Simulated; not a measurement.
## Puckered SnS bilayer (AB) in a perpendicular field

What dipole does a perpendicular field induce in the puckered SnS bilayer (AB), and does the gap follow? A positive field points along +c.

Method: plane-wave DFT, PBE-D3(BJ), built-in PAW.

## Step 1: Starting point

The cell holds 8 atoms: 4 Sn and 4 S. Cell: a = 4.300 Å, b = 4.080 Å, c = 47.575 Å, α = 90.0°, β = 90.0°, γ = 90.0°. Regions: layer 1: puckered SnS, 4 atoms (2 Sn and 2 S); layer 2: puckered SnS, 4 atoms (2 Sn and 2 S). Vacuum lies along c.

## Step 2: Relaxing the slab

The starting cell is a guess, so the in-plane lattice and the atoms are relaxed first, with the slab cut off from its images along the normal.

input.yaml reads:

```yaml
crystal:
  lattice:
    - [4.3, 0.0, 0.0]
    - [0.0, 4.08, 0.0]
    - [0.0, 0.0, 47.5751999986]
  atoms:
    - { symbol: Sn, position: [0.06, 0.0, 0.4130303183] }
    - { symbol: S, position: [0.44, 0.5, 0.4151322538] }
    - { symbol: S, position: [0.94, 0.0, 0.4663690326] }
    - { symbol: Sn, position: [0.56, 0.5, 0.4684709681] }
    - { symbol: Sn, position: [0.06, 0.5, 0.5315290319] }
    - { symbol: S, position: [0.44, 0.0, 0.5336309674] }
    - { symbol: S, position: [0.94, 0.5, 0.5848677462] }
    - { symbol: Sn, position: [0.56, 0.0, 0.5869696817] }
  periodic: [true, true, false]
kpoints:
  mp_grid: { grid: [8, 8, 1] }
hamiltonian:
  xc: pbe
  dispersion: d3bj
scf:
  occupations: { method: fermi_dirac, width: 0.05 }
  convergence: { dr2_threshold: 1.0e-09 }
relax:
  f_tol: 0.004
  max_steps: 90
  cell: {}
output:
  write_potential: true
  write_density: true
  volumetric_format: npy
```

Command:

```bash
$ dft run input.yaml --threads 4 --pin off --max-ram 8192MiB --backend cpu --events-out ev --progress --plain --runs-dir out
```

Numbers of over 12 decimals in the logs are rounded to 6 here.

The program printed:

```text
Warning: relax.cell: scf.convergence.dr2_threshold = 1e-9 eV is looser than the 2.39533196444e-10 eV advised for a relaxation that steers and ends on the stress (1e-10 eV for each atom of the cell: 8, times the square of relax.cell.stress_2d_tol = 0.05 N/m over 18.3 Å (the atoms' height at the walk's start and 5 Å past either face), 2.736e-2 GPa, over a crystal's default 0.05). What an SCF threshold leaves in a stress goes as its square root, and in the free energy as the threshold itself, and one threshold admits the most on a small cell: [figures from the program's tests cut] Set scf.convergence.dr2_threshold to 2.39533196444e-10 eV or tighter. [rest of the remark cut]
Engine: dft, x86_64-unknown-linux-gnu
Pseudopotentials: kind: paw
Pseudopotential: Sn, paw, valence charge 14, recommended cutoff 420 eV (normal), Sn.paw
Pseudopotential: S, paw, valence charge 6, recommended cutoff 420 eV (normal), S.paw
Functional definition: PBE
  parameter kappa = 0.804
  parameter beta = 0.066725
  exchange = pbe_x(kappa = kappa, mu = beta*pi^2/3)
  correlation = pbe_c(beta = beta)
Crystal: 8 atoms, lattice volume = 834.659 Å³
Basis set: ecut = 420 eV, 16289 PW (Γ), exchange–correlation on 60×60×640 points (8 copies of the dense FFT grid, shifted against one another)
Bands: 48, of which v1, the nominal top of the filled ones, is band 40 counted from 1 (39 counted from 0)
Symmetry: 4 space group operations
Space group: Pmc21 (ITA 26), of the structure as read, at distance tolerance 9.4e-5 Å
k-points: 25 of 64 (time reversal used)
Non-local potential: Sn, projectors of the file, l = 0: 2, l = 1: 2, l = 2: 2, l = 3: 2
Non-local potential: S, projectors of the file, l = 0: 2, l = 1: 2, l = 2: 2
PAW form: soft (Blöchl's): semilocal exchange-correlation on the pseudo side does not see the compensation charge
PAW one-centre angular grid: Sn, 590 points (default); XC on 64 Gauss nodes
PAW one-centre angular grid: S, 110 points (default); XC on 64 Gauss nodes
Initial density: superposition of atomic densities (neutral atoms: chi_scale 0, normalization atom), corrected by the library's trained network
Initial wavefunctions: pseudopotential atomic-orbital guess
Functional: x = pbe(κ = 0.804, μ = 0.219515), c = pbe(β = 0.066725)
SCF iter   1: F=—  HF=-27710.405909 eV  |F-HF|=—  |Δ(HF+E_count)|=         —  Δρ=9.91e-4  dr2=2.42e-2  ethr=1.77e-3  ⟨swp⟩=12.8  Hψ=7159  notcnv=0
preconditioner: auto → Resta (q_TF=auto, 1.846 Å⁻¹)  ε∞=1.5  [insulator: Δε(μ)=1.289 eV  Ē_g=16.239 eV  σ=0.050 eV  W_gap=1.00  n_scr=90 (ndim 8)  ℏωp=11.5 eV  f_vac=0.737  D(μ)=0.00/eV (n_scr^D=0)  ε∞_Penn≈1.5  vacuum switching on, ρ_ref=1.9e-2 e/Å³]
SCF iter   2: F=—  HF=-27710.405895 eV  |F-HF|=—  |Δ(HF+E_count)|=   1.37e-5  Δρ=7.45e-4  dr2=4.12e-2  ethr=3.03e-5  ⟨swp⟩=4.2  Hψ=3362  notcnv=0  defer=48
SCF iter   3: F=—  HF=-27710.401591 eV  |F-HF|=—  |Δ(HF+E_count)|=   4.30e-3  Δρ=3.92e-4  dr2=5.59e-3  ethr=3.03e-5  ⟨swp⟩=2.5  Hψ=1604  notcnv=0  defer=48
SCF iter   4: F=—  HF=-27710.401285 eV  |F-HF|=—  |Δ(HF+E_count)|=   3.06e-4  Δρ=1.64e-4  dr2=2.27e-4  ethr=6.98e-6  ⟨swp⟩=2.7  Hψ=1526  notcnv=0  defer=48
SCF iter   5: F=—  HF=-27710.401471 eV  |F-HF|=—  |Δ(HF+E_count)|=   1.86e-4  Δρ=5.13e-5  dr2=2.90e-5  ethr=2.84e-7  ⟨swp⟩=3.2  Hψ=2631  notcnv=0  defer=48
SCF iter   6: F=—  HF=-27710.401708 eV  |F-HF|=—  |Δ(HF+E_count)|=   2.36e-4  Δρ=1.78e-5  dr2=2.43e-6  ethr=3.62e-8  ⟨swp⟩=3.7  Hψ=2558  notcnv=0  defer=48
SCF iter   7: F=—  HF=-27710.401785 eV  |F-HF|=—  |Δ(HF+E_count)|=   7.70e-5  Δρ=5.31e-6  dr2=3.36e-7  ethr=3.04e-9  ⟨swp⟩=3.0  Hψ=2615  notcnv=0  defer=48
SCF iter   8: F=—  HF=-27710.401785 eV  |F-HF|=—  |Δ(HF+E_count)|=   6.83e-8  Δρ=1.69e-6  dr2=2.71e-8  ethr=4.20e-10  ⟨swp⟩=3.0  Hψ=2496  notcnv=0  defer=48
SCF iter   9: F=—  HF=-27710.401785 eV  |F-HF|=—  |Δ(HF+E_count)|=   2.27e-8  Δρ=4.49e-7  dr2=1.60e-9  ethr=3.39e-11  ⟨swp⟩=3.0  Hψ=2578  notcnv=0  defer=48
SCF iter  10: F=-27710.401785 eV  HF=-27710.401785 eV  |F-HF|=1.27e-9  |Δ(HF+E_count)|=   4.07e-9  Δρ=1.23e-7  dr2=1.64e-10  ethr=1.25e-12  ⟨swp⟩=11.4  Hψ=9167  notcnv=0
SCF 1 converged in 10 iterations: F = -27710.401785 eV  dr2 = 1.64e-10
  greatest PAW one-centre occupation: 0.992 electrons in one spin orbital (limit 2), on the Sn atom at site 3 (counted from 0), in its partial waves of l = 2
relax step   1: F+E_penalty+E_count = -27710.40178467 eV  Δ(F+E_penalty+E_count) = +0.000e0 eV  max|allowed force component| = 6.687e-1 eV/Å  Δτ_max = 0.0000 Å  P = +2.967 N/m  Ω = 834.659 Å³  fix = [c, alpha, beta]  reactions: c +0.000 N/m  (10 SCF iters, accepted)
Crystal: 8 atoms, lattice volume = 833.802 Å³
Initial density: handed on by an earlier stage of this run
Initial wavefunctions: those handed on with the density
iter 1 solved again at ethr=2.71e-4 eV; its pass at ethr=3.10e-3 eV (dr2=2.17e-1 eV) is discarded
SCF iter   1: F=—  HF=-27710.758710 eV  |F-HF|=—  |Δ(HF+E_count)|=         —  Δρ=4.04e-3  dr2=2.17e-1  ethr=2.71e-4  ⟨swp⟩=2.9  Hψ=8886  notcnv=0
preconditioner: auto → Resta (q_TF=auto, 1.846 Å⁻¹)  ε∞=1.5  [insulator: Δε(μ)=1.325 eV  Ē_g=15.980 eV  σ=0.050 eV  W_gap=1.00  n_scr=90 (ndim 8)  ℏωp=11.5 eV  f_vac=0.734  D(μ)=0.00/eV (n_scr^D=0)  ε∞_Penn≈1.5  vacuum switching on, ρ_ref=1.9e-2 e/Å³]
SCF iter   2: F=—  HF=-27710.713138 eV  |F-HF|=—  |Δ(HF+E_count)|=   4.56e-2  Δρ=2.35e-3  dr2=4.45e-2  ethr=2.71e-4  ⟨swp⟩=4.6  Hψ=2900  notcnv=0
SCF iter   3: F=—  HF=-27710.709973 eV  |F-HF|=—  |Δ(HF+E_count)|=   3.17e-3  Δρ=1.06e-3  dr2=2.40e-2  ethr=5.56e-5  ⟨swp⟩=4.1  Hψ=2575  notcnv=0
SCF iter   4: F=—  HF=-27710.711283 eV  |F-HF|=—  |Δ(HF+E_count)|=   1.31e-3  Δρ=6.15e-4  dr2=3.12e-2  ethr=3.00e-5  ⟨swp⟩=3.3  Hψ=1988  notcnv=0  defer=3
SCF iter   5: F=—  HF=-27710.707582 eV  |F-HF|=—  |Δ(HF+E_count)|=   3.70e-3  Δρ=1.84e-4  dr2=6.79e-4  ethr=3.00e-5  ⟨swp⟩=2.3  Hψ=1566  notcnv=0  defer=9
SCF iter   6: F=—  HF=-27710.707616 eV  |F-HF|=—  |Δ(HF+E_count)|=   3.40e-5  Δρ=5.68e-5  dr2=2.73e-5  ethr=8.48e-7  ⟨swp⟩=3.4  Hψ=2523  notcnv=0  defer=10
SCF iter   7: F=—  HF=-27710.707683 eV  |F-HF|=—  |Δ(HF+E_count)|=   6.69e-5  Δρ=2.02e-5  dr2=2.58e-6  ethr=3.41e-8  ⟨swp⟩=3.2  Hψ=2471  notcnv=0  defer=10
SCF iter   8: F=—  HF=-27710.707760 eV  |F-HF|=—  |Δ(HF+E_count)|=   7.69e-5  Δρ=5.85e-6  dr2=4.78e-7  ethr=3.23e-9  ⟨swp⟩=3.2  Hψ=2450  notcnv=0  defer=8
SCF iter   9: F=—  HF=-27710.707760 eV  |F-HF|=—  |Δ(HF+E_count)|=   1.79e-8  Δρ=1.71e-6  dr2=3.84e-8  ethr=5.98e-10  ⟨swp⟩=3.1  Hψ=1970  notcnv=0  defer=8
[...]
SCF 3 converged in 10 iterations: F = -27710.725743 eV  dr2 = 9.18e-11
  greatest PAW one-centre occupation: 0.992 electrons in one spin orbital (limit 2), on the Sn atom at site 0 (counted from 0), in its partial waves of l = 2
relax step   3: F+E_penalty+E_count = -27710.72574324 eV  Δ(F+E_penalty+E_count) = -1.798e-2 eV  max|allowed force component| = 9.411e-2 eV/Å  Δτ_max = 0.0762 Å  P = -0.605 N/m  Ω = 826.664 Å³  energy of the carried Pulay correction = +3.827e-4 eV  fix = [c, alpha, beta]  reactions: c -0.000 N/m  (10 SCF iters, accepted)
[...]
relax step   4: F+E_penalty+E_count = -27710.74075793 eV  Δ(F+E_penalty+E_count) = -1.501e-2 eV  max|allowed force component| = 5.906e-2 eV/Å  Δτ_max = 0.0429 Å  P = -0.080 N/m  Ω = 809.019 Å³  energy of the carried Pulay correction = +1.241e-3 eV  fix = [c, alpha, beta]  reactions: c -0.000 N/m  (9 SCF iters, accepted)
[...]
relax step   5: F+E_penalty+E_count = -27710.74358269 eV  Δ(F+E_penalty+E_count) = -2.825e-3 eV  max|allowed force component| = 4.243e-2 eV/Å  Δτ_max = 0.0275 Å  P = -0.022 N/m  Ω = 801.720 Å³  energy of the carried Pulay correction = +1.601e-3 eV  fix = [c, alpha, beta]  reactions: c -0.000 N/m  (9 SCF iters, accepted)
[...]
relax step   6: F+E_penalty+E_count = -27710.74301531 eV  Δ(F+E_penalty+E_count) = +5.674e-4 eV  max|allowed force component| = 6.153e-2 eV/Å  Δτ_max = 0.0371 Å  P = -0.081 N/m  Ω = 806.966 Å³  energy of the carried Pulay correction = +1.342e-3 eV  fix = [c, alpha, beta]  (9 SCF iters, rejected (line search))
[...]
relax step   7: F+E_penalty+E_count = -27710.74443558 eV  Δ(F+E_penalty+E_count) = -8.529e-4 eV  max|allowed force component| = 7.159e-3 eV/Å  Δτ_max = 0.0185 Å  P = -0.029 N/m  Ω = 803.786 Å³  energy of the carried Pulay correction = +1.498e-3 eV  fix = [c, alpha, beta]  reactions: c -0.000 N/m  (8 SCF iters, accepted)
[...]
relax step   8: F+E_penalty+E_count = -27710.74449505 eV  Δ(F+E_penalty+E_count) = -5.947e-5 eV  max|allowed force component| = 1.302e-3 eV/Å  Δτ_max = 0.0036 Å  P = -0.002 N/m  Ω = 803.464 Å³  energy of the carried Pulay correction = +1.514e-3 eV  fix = [c, alpha, beta]  reactions: c -0.000 N/m  (7 SCF iters, accepted)
Initial wavefunctions: pseudopotential atomic-orbital guess (no wavefunctions were taken with the density)
iter 1 solved again at ethr=1.11e-6 eV; its pass at ethr=3.10e-3 eV (dr2=8.89e-4 eV) is discarded
SCF iter   1: F=—  HF=-27710.742901 eV  |F-HF|=—  |Δ(HF+E_count)|=         —  Δρ=1.67e-5  dr2=3.06e-7  ethr=1.11e-6  ⟨swp⟩=4.9  Hψ=11293  notcnv=0
eigensolver tolerance schedule: the retry pair's looser diagonalisation over-reported the residual by 2906.90 of it (diagonalisation noise at an unbounded share of the residual, at the tolerance the schedule requests for it); recorded, not acted on — ethr = c·dr2/N_el stays at c = 1.0e-1
preconditioner: auto → Resta (q_TF=auto, 1.857 Å⁻¹)  ε∞=1.5  [insulator: Δε(μ)=1.193 eV  Ē_g=16.136 eV  σ=0.050 eV  W_gap=1.00  n_scr=92 (ndim 8)  ℏωp=11.7 eV  f_vac=0.735  D(μ)=0.00/eV (n_scr^D=0)  ε∞_Penn≈1.5  vacuum switching on, ρ_ref=1.9e-2 e/Å³]
SCF iter   2: F=—  HF=-27710.743245 eV  |F-HF|=—  |Δ(HF+E_count)|=   3.45e-4  Δρ=8.72e-6  dr2=8.79e-8  ethr=3.82e-10  ⟨swp⟩=5.5  Hψ=4460  notcnv=0
SCF iter   3: F=—  HF=-27710.743246 eV  |F-HF|=—  |Δ(HF+E_count)|=   3.03e-7  Δρ=1.97e-6  dr2=1.02e-7  ethr=1.10e-10  ⟨swp⟩=2.7  Hψ=2367  notcnv=0
SCF iter   4: F=—  HF=-27710.743246 eV  |F-HF|=—  |Δ(HF+E_count)|=   1.57e-8  Δρ=1.00e-6  dr2=3.36e-8  ethr=1.10e-10  ⟨swp⟩=3.0  Hψ=1850  notcnv=0
SCF iter   5: F=—  HF=-27710.743246 eV  |F-HF|=—  |Δ(HF+E_count)|=   4.15e-9  Δρ=5.35e-7  dr2=2.42e-9  ethr=4.20e-11  ⟨swp⟩=2.8  Hψ=1774  notcnv=0
SCF iter   6: F=-27710.743246 eV  HF=-27710.743246 eV  |F-HF|=1.24e-10  |Δ(HF+E_count)|=  3.42e-10  Δρ=1.82e-7  dr2=2.01e-10  ethr=1.25e-12  ⟨swp⟩=17.9  Hψ=10925  notcnv=0
SCF 9 converged in 6 iterations: F = -27710.743246 eV  dr2 = 2.01e-10
relax step   9: F+E_penalty+E_count = -27710.74324552 eV  Δ(F+E_penalty+E_count) = +1.250e-3 eV  max|allowed force component| = 1.453e-3 eV/Å  Δτ_max = 0.0000 Å  P = -0.009 N/m  Ω = 803.464 Å³  fix = [c, alpha, beta]  reactions: c -0.000 N/m  stress off target by 1.50e-2 N/m on what of the cell is left free  SCF on the basis re-selected at this cell (its energy is not comparable with the rows above)  (6 SCF iters)
basis re-selected at this cell: Δ(F+E_penalty+E_count) = +1.250e-3 eV, ΔP = -0.007 N/m vs the last step (what re-selecting the basis moved, of the pressure what is left beyond the Pulay correction that the steps carried, after the strain that the cell walked since its last selection, with what the two solves' SCF thresholds leave and, on support functions, any second-order correction that the steps lacked; it is no m [...]
SCF converged after 6 iterations
Free energy (F): -27710.743246 eV
Harris-Foulkes:  -27710.743246 eV  (|F-HF|=1.24e-10)
Internal energy: -27710.743245 eV  (E = F + TS)
E sigma→0 (E₀):  -27710.743245 eV
Entropy (-TS):   -0.000001 eV (-0.000 meV/atom)
Fermi energy:    -3.877181 eV
--- Per-component energies (eV) ---
  E_band       = -1408.564532
  E_kinetic    = 1167.643324
  E_local      = -286991.644731  (includes V_loc(G=0)·N_el)
  E_nonlocal   = -16.567681
  E_hartree    = 143294.701442
  E_xc         = -1920.872476
  E_vxc        = -735.166626  (∫ρ·V_xc dr)
  E_paw        = -18935.130180  (= ΣΔE_a)
  E_vpaw       = -1422.234004  (= ΣTr[D̂ρ^β])
  E_aug_tail   = 0.000005  (compensation charges beyond the density's cutoff)
  E_ewald      = 135693.386471
  E_disp       = -2.259420  (pairwise vdW)
  E_smearing   = -0.000001  (= −TS)
  E_closure    = -0.000000  (closes the sum)
  Σ components = -27710.743246   (vs F -27710.743246, Δ=0.00e0)
--- Forces (eV/Å), atoms counted from 1 ---
  atom   1  Sn     0.00002653    -0.00000000    -0.00091766
  atom   2  S     -0.00045455     0.00000000     0.00027140
  atom   3  S      0.00043354     0.00000000     0.00050533
  atom   4  Sn    -0.00000702    -0.00000000     0.00145265
  atom   5  Sn    -0.00000702    -0.00000000    -0.00145265
  atom   6  S      0.00043354     0.00000000    -0.00050533
  atom   7  S     -0.00045455     0.00000000    -0.00027140
  atom   8  Sn     0.00002653    -0.00000000     0.00091766
  max |Σ_I F_I| component: 2.98e-6 eV/Å
--- 2D stress c σ (N/m, compression-positive) ---
       -0.015015      -0.000000       0.000000
       -0.000000      -0.003089       0.000000
        0.000000       0.000000      -0.000000
  P = ½ c Tr σ = -0.0091 N/m
--- Band table (eV; the first three rows and the last of 25) ---
  k-point 0: bands = [... 36 lower, -6.3355, -6.3262, -4.8135, -4.7636, -3.2937, -1.8319, -1.2643, -1.0591, ... 4 higher]
  k-point 1: bands = [... 36 lower, -6.0700, -5.9225, -4.8923, -4.8479, -3.1622, -1.7555, -1.2280, -1.2100, ... 4 higher]
  k-point 2: bands = [... 36 lower, -5.3241, -5.2879, -5.2528, -4.9678, -2.7568, -2.3664, -2.0357, -1.8139, ... 4 higher]
  k-point 24: bands = [... 36 lower, -6.2361, -6.2361, -6.1392, -6.1392, -1.4153, -1.4153, -1.0994, -1.0994, ... 4 higher]
  the weakly bound empty levels are not read free of the cell's end (no_gap_told)
--- Relaxed structure (8 steps of the walk, 7 accepted, 1 SCFs on fresh bases) ---
  F+E_penalty+E_count = -27710.74324552 eV   max|allowed force component| = 1.453e-3 eV/Å   (the final SCF, on the basis selected at the relaxed cell)
  cell:  # Å, volume = 803.4638 Å³
    - [4.178379, 0, 0]
    - [0, 4.041828, 0]
    - [0, 0, 47.5751999986]
  atoms:
    - { symbol: Sn, position: [0.029268, 0, 0.410268] }
    - { symbol: S, position: [0.466986, 0.5, 0.416951] }
    - { symbol: S, position: [0.967786, 0, 0.464516] }
    - { symbol: Sn, position: [0.535960, 0.5, 0.471283] }
    - { symbol: Sn, position: [0.035960, 0.5, 0.528717] }
    - { symbol: S, position: [0.467786, 0, 0.535484] }
    - { symbol: S, position: [0.966986, 0.5, 0.583049] }
    - { symbol: Sn, position: [0.529268, 0, 0.589732] }
```

Elapsed: 3.1 min, on 4 threads of Intel Xeon Platinum 8488C (Sapphire Rapids), shared host; peak memory 1.6 GiB.

The steps of the relaxation:

| step | energy less that of the first step (eV) | largest force component (eV/Å) | volume (Å³) |
| --- | --- | --- | --- |
| 1 | 0.0000 | 0.6687 | 834.66 |
| 2 | -0.3060 | 0.2774 | 833.80 |
| 3 | -0.3240 | 0.0941 | 826.66 |
| 4 | -0.3390 | 0.0591 | 809.02 |
| 5 | -0.3418 | 0.0424 | 801.72 |
| 6 | -0.3412 | 0.0615 | 806.97 |
| 7 | -0.3427 | 0.0072 | 803.79 |
| 8 | -0.3427 | 0.0013 | 803.46 |
| 9* | -0.3415 | 0.0015 | 803.46 |

Relaxation steps marked * repeat the geometry before them on a plane-wave basis chosen anew for their cell, so energy and pressure can jump there. Relaxation step 6 was tried and not accepted.

Forces are held to the 4 operations that the run works with; a distortion that breaks them can't arise in this run.

| cell as run | before | after | change |
| --- | --- | --- | --- |
| a (Å) | 4.300 | 4.178 | -2.8 % |
| b (Å) | 4.080 | 4.042 | -0.9 % |

The atoms that moved most (Å, along periodic axes as changes of fractional coordinates times the final cell, across vacuum about the mean position):

| atom | dx | dy | dz | length |
| --- | --- | --- | --- | --- |
| Sn1 | -0.128 | 0.000 | -0.131 | 0.184 |
| Sn8 | -0.128 | 0.000 | 0.131 | 0.184 |
| Sn5 | -0.100 | 0.000 | -0.134 | 0.167 |
| Sn4 | -0.100 | 0.000 | 0.134 | 0.167 |
| S3 | 0.116 | 0.000 | -0.088 | 0.146 |
| S6 | 0.116 | 0.000 | 0.088 | 0.146 |
| S2 | 0.113 | 0.000 | 0.087 | 0.142 |
| S7 | 0.113 | 0.000 | -0.087 | 0.142 |

The relaxed structure:

```cif
data_structure
_symmetry_space_group_name_H-M 'P 1'
_symmetry_Int_Tables_number 1
_cell_length_a 4.1784
_cell_length_b 4.0418
_cell_length_c 47.5752
_cell_angle_alpha 90.000
_cell_angle_beta 90.000
_cell_angle_gamma 90.000
_cell_volume 803.46
loop_
_atom_site_label
_atom_site_type_symbol
_atom_site_fract_x
_atom_site_fract_y
_atom_site_fract_z
_atom_site_occupancy
Sn1 Sn 0.02927 0.00000 0.41027 1
S2 S 0.46699 0.50000 0.41695 1
S3 S 0.96779 0.00000 0.46452 1
Sn4 Sn 0.53596 0.50000 0.47128 1
Sn5 Sn 0.03596 0.50000 0.52872 1
S6 S 0.46779 0.00000 0.53548 1
S7 S 0.96699 0.50000 0.58305 1
Sn8 Sn 0.52927 0.00000 0.58973 1
```

The lattice constant a goes from 4.300 to 4.178 Å.

(Continued in part 2 of 3.)

[Logs are printed without paths, hosts, clocks, repeated set-up lines and the standing remarks that a program may print on its own settings, such as how far it seeks lower states.]

[Hosts, paths, dates, database ids (printed as entryN), source tags and the programs' standing remarks are cut or masked in the printed files.]

[Maps of the electrostatic potential energy from the program leave out the sawtooth potential of an applied field or a dipole correction, so their vacuum need not be flat; planar profiles and work functions include it.]
